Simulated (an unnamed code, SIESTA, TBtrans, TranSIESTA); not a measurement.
# H2 in line between two Nb chains (relaxed at zero bias, lead layers held): electron transport

Which level of theory is enough for the transmission of H2 in line between two Nb chains (relaxed at zero bias, lead layers held)? The current runs along the third cell vector; the first and last atoms are layers of the leads.

Calculated with SIESTA 5.4.2, the unnamed code, TranSIESTA 5.4.2 and TBtrans 5.4.2; PBE, numerical atomic orbitals (DZP), PseudoDojo norm-conserving files converted to PSML; other levels are named step by step, in the first sound run; inputs show where later runs differ.

### Step 1. The structure

The cell holds 14 atoms: 12 Nb and 2 H. Cell: a = 9.000 Å, b = 9.000 Å, c = 29.462 Å, α = 90.0°, β = 90.0°, γ = 90.0°. Regions: left electrode layer, 4 atoms (4 Nb); scattering region, 6 atoms (4 Nb and 2 H); right electrode layer, 4 atoms (4 Nb). Vacuum lies along a and b. The structure's axis is c.

### Step 2. Relaxation with the leads held

The cell was put together by a script, and a conductance hangs on how the channel binds, so the channel relaxes first, in a cell of fixed length. The input lists the atoms that are held; the electrode layers are among them, since they must match the electrode run.

File RELAX.fdf:

```
SystemLabel RELAX
NumberOfAtoms 14
NumberOfSpecies 2
%block ChemicalSpeciesLabel
  1 41 Nb
  2 1 H
%endblock ChemicalSpeciesLabel
LatticeConstant 1.0 Ang
%block LatticeVectors
  9.000000 0.000000 0.000000
  0.000000 9.000000 0.000000
  0.000000 0.000000 29.462000
%endblock LatticeVectors
AtomicCoordinatesFormat Ang
%block AtomicCoordinatesAndAtomicSpecies
  4.500000 4.500000 1.175000 1
  4.500000 4.500000 3.525000 1
  4.500000 4.500000 5.875000 1
  4.500000 4.500000 8.225000 1
  4.500000 4.500000 10.575000 1
  4.500000 4.500000 12.925000 1
  4.500000 4.500000 14.306000 2
  4.500000 4.500000 15.156000 2
  4.500000 4.500000 16.537000 1
  4.500000 4.500000 18.887000 1
  4.500000 4.500000 21.237000 1
  4.500000 4.500000 23.587000 1
  4.500000 4.500000 25.937000 1
  4.500000 4.500000 28.287000 1
%endblock AtomicCoordinatesAndAtomicSpecies
XC.Functional GGA
XC.Authors PBE
PAO.BasisSize DZP
PAO.EnergyShift 0.01 Ry
PAO.SplitNorm 0.15
Mesh.Cutoff 300 Ry
ElectronicTemperature 800 K
Spin non-polarized
MaxSCFIterations 100
SCF.MustConverge false
SCF.DM.Tolerance 0.0002
SCF.H.Tolerance 0.002 eV
SCF.Mixer.Method Pulay
SCF.Mixer.Weight 0.1
SCF.Mixer.History 10
WriteMullikenPop 1
%block kgrid.MonkhorstPack
  1 0 0 0.0
  0 1 0 0.0
  0 0 4 0.0
%endblock kgrid.MonkhorstPack
MD.TypeOfRun Broyden
MD.Steps 40
MD.MaxForceTol 0.05 eV/Ang
MD.MaxDispl 0.15 Ang
Geometry.Must.Converge false
WriteForces true
WriteMDXmol true
%block Geometry.Constraints
  atom [1 -- 4]
  atom [11 -- 14]
%endblock Geometry.Constraints
```

Launch:

```sh
OMP_NUM_THREADS=1 mpirun -n 4 siesta RELAX.fdf > relax.out
```

The log of the run:

```text
[set-up: chosen lines alone; mixer, timer, moment and ruler lines and repeats of a warning are left out throughout]
                           *  WELCOME TO SIESTA  *
reinit: Reading from file RELAX.fdf
reinit: System Label: RELAX
Semicore shell(s) with  8 electrons included in the valence for Nb
%block PAO.Basis                 # Define Basis set
# WARNING: This information might be incomplete!
Nb                    5                    # Species label, number of l-shells
 n=4   0   1                         # n, l, Nzeta
   3.051
   1.000
 n=5   0   2                         # n, l, Nzeta
   7.969      5.996
   1.000      1.000
 n=4   1   1                         # n, l, Nzeta
   3.497
   1.000
 n=5   1   1                         # n, l, Nzeta
   7.969
   1.000
 n=4   2   2                         # n, l, Nzeta
   6.142      4.248
   1.000      1.000
H                     1                    # Species label, number of l-shells
 n=1   0   2 P   1                   # n, l, Nzeta, Polarization, NzetaPol
   5.233      3.529
   1.000      1.000
%endblock PAO.Basis
siesta: System type = chain
initatomlists: Number of atoms, orbitals, and projectors:     14   238   226
redata: Spin configuration                          = none
redata: Mesh Cutoff                                 =   300.0000 Ry
redata: Max. number of SCF Iter                     =      100
Total number of electrons:   158.000000
siesta: k-grid: Number of k-points = 3
  [ 1 -- 4 ]
  [ 11 -- 14 ]
                        Begin Broyden opt. move =      0
Attempting to read DM from file... Failed...
InitMesh: MESH = 96 x 96 x 320 = 2949120
InitMesh: Mesh cutoff (required, used) =   300.000   314.456 Ry
[...]
iscf     Eharris(eV)        E_KS(eV)     FreeEng(eV)     dDmax    Ef(eV) dHmax(eV)
   scf:    1   -20231.772377   -20283.206626   -20283.823478  0.842189 -2.008729 10.418752
   scf:    2   -20206.109765   -20262.552039   -20263.151683  0.577704 -2.368819 19.830735
   scf:    3   -20290.871994   -20289.531324   -20290.160302  0.351455 -2.389294  7.224833
   scf:    4   -20264.898044   -20284.402306   -20284.996883  0.383506 -2.782314 11.247224
   scf:    5   -20286.782015   -20293.790277   -20294.483427  0.352217 -3.107309  5.238582
   scf:    6   -20295.815174   -20296.168593   -20296.802802  0.126229 -3.319124  2.196975
   scf:    7   -20296.494610   -20296.547566   -20297.193158  0.055917 -3.403135  1.138578
   scf:    8   -20296.607058   -20296.662197   -20297.294961  0.028559 -3.409113  0.714971
   scf:    9   -20296.758028   -20296.787833   -20297.417213  0.042225 -3.413177  0.826285
   scf:   10   -20296.047178   -20296.629988   -20297.247058  0.059580 -3.394611  1.439904
   scf:   11   -20296.650049   -20296.803580   -20297.430617  0.048749 -3.394187  0.680747
   scf:   12   -20296.857104   -20296.845450   -20297.470076  0.014008 -3.392801  0.237145
[... 264 or more further cycles, with the geometry moves between them ...]
   scf:    2   -19437.173567   -20014.579784   -20015.127745  0.741322 -3.177627 56.860068
   scf:    3   -20308.479216   -20300.610940   -20301.147495  0.704563 -3.308186  0.893182
   scf:    4   -20300.711090   -20300.687207   -20301.227919  0.016080 -3.307964  0.332812
   scf:    5   -20300.692106   -20300.690711   -20301.232004  0.002211 -3.307868  0.242418
   scf:    6   -20300.694326   -20300.692862   -20301.234668  0.001594 -3.307782  0.165243
   scf:    7   -20300.694447   -20300.693770   -20301.235900  0.000961 -3.307741  0.119499
   scf:    8   -20300.681707   -20300.691029   -20301.234972  0.005301 -3.307111  0.149584
   scf:    9   -20300.691588   -20300.691313   -20301.235226  0.000281 -3.306949  0.139527
   scf:   10   -20300.694627   -20300.693195   -20301.236651  0.001439 -3.306815  0.074437
   scf:   11   -20300.694673   -20300.694234   -20301.237155  0.001726 -3.306674  0.007901
   scf:   12   -20300.694177   -20300.694207   -20301.237160  0.000123 -3.306675  0.002406
   scf:   13   -20300.694151   -20300.694180   -20301.237160  0.000077 -3.306681  0.001676
SCF Convergence by DM+H criterion
max |DM_out - DM_in|         :     0.0000770954
max |H_out - H_in|      (eV) :     0.0016757411
SCF cycle converged after 13 iterations
[...]
siesta: E_KS(eV) =           -20300.6942
[...]
Max    0.015095    constrained
[...]
outcoor: Relaxed atomic coordinates (Ang):
[...]
siesta: Final energy (eV):
siesta:  Band Struct. =   -4159.210559
siesta:       Kinetic =    6079.604438
siesta:       Hartree =   14618.654312
siesta:         Edftu =       0.000000
siesta:       Eso     =       0.000000
siesta:    Ext. field =       0.000000
siesta:         Exch. =   -3985.494535
siesta:         Corr. =    -284.041008
siesta:     Bulk bias =       0.000000
siesta:   Exch.-corr. =   -4269.535543
siesta:  Ion-electron =  -36246.189675
siesta:       Ion-ion =    -483.227711
siesta:       Ekinion =       0.000000
siesta: D3 dispersion =       0.000000
siesta:         Total =  -20300.694180
siesta:         Fermi =      -3.306681
siesta: Atomic forces (eV/Ang):
siesta:      1    0.000000   -0.000000    1.275884
siesta:      2   -0.000000    0.000000   -1.492071
siesta:      3    0.000000   -0.000000    1.988538
siesta:      4    0.000000   -0.000000   -4.004351
siesta:      5   -0.000000    0.000000    0.012088
siesta:      6    0.000000    0.000000   -0.014899
siesta:      7   -0.000000   -0.000000    0.001787
siesta:      8    0.000000   -0.000000   -0.001782
siesta:      9    0.000000   -0.000000    0.015095
siesta:     10    0.000000    0.000000   -0.012275
siesta:     11   -0.000000   -0.000000    4.004419
siesta:     12   -0.000000    0.000000   -1.988491
siesta:     13    0.000000   -0.000000    1.492042
siesta:     14   -0.000000    0.000000   -1.275999
siesta: ----------------------------------------
siesta:    Tot    0.000000    0.000000   -0.000016
[...]
WARNING: BASIS_ENTHALPY and BASIS_HARRIS_ENTHALPY files are deprecated. They will be removed in future releases.
[...]
Mulliken Atomic Populations:
Atom #   charge [q] valence [e]  Species
     1     0.000957   12.999043  Nb
     2    -0.011695   13.011695  Nb
     3     0.013134   12.986866  Nb
     4     0.026497   12.973503  Nb
     5    -0.218671   13.218671  Nb
     6     0.261921   12.738079  Nb
     7    -0.072157    1.072157  H
     8    -0.072157    1.072157  H
     9     0.261941   12.738059  Nb
    10    -0.218680   13.218680  Nb
    11     0.026463   12.973537  Nb
    12     0.013175   12.986825  Nb
    13    -0.011676   13.011676  Nb
    14     0.000947   12.999053  Nb
--------------------
 Total    -0.000000
[...]
Job completed
Job completed
```

Wall time 4.4 min (4 MPI ranks of Arm Neoverse V2, shared host); peak memory 1.1 GiB.

Step by step:

```tsv
step	energy less that of the first step (eV)
1	0.0000
2	-2.2543
3	-3.6218
4	-3.7242
5	-0.6380
6	-3.7950
7	-3.8261
8	-3.8440
9	-3.8446
10	-3.8412
11	-3.8429
12	-3.8443
```

The atoms that moved most (Å):

```tsv
atom	dx	dy	dz	length
Nb6	0.000	0.000	-0.332	0.332
Nb9	0.000	0.000	0.332	0.332
Nb5	0.000	0.000	-0.043	0.043
Nb10	0.000	0.000	0.043	0.043
```

This step gave:

| Quantity | Value |
| --- | --- |
| free energy | -20301.2372 eV |
| Fermi energy | -3.307 eV |
| orbitals | 238 |
| largest force component on a free atom | 0.01510 eV/Å |
| geometry steps | 13 |

The path lists 12 of the run's 13 geometries; the energy of the last one is missing from the table. From the first geometry to the last the energy changes by -3.84 eV.

(Part 1 of 5 ends here.)

[Logs are printed without paths, hosts, clocks, repeated set-up lines and the standing remarks that a program may print on its own settings, such as how far it seeks lower states.]

[Hosts, paths, dates, database ids (printed as entryN), source tags and the programs' standing remarks are cut or masked in the printed files.]

[The hand estimate by Mott's formula is printed only where it lies within 25 % of the full integral.]
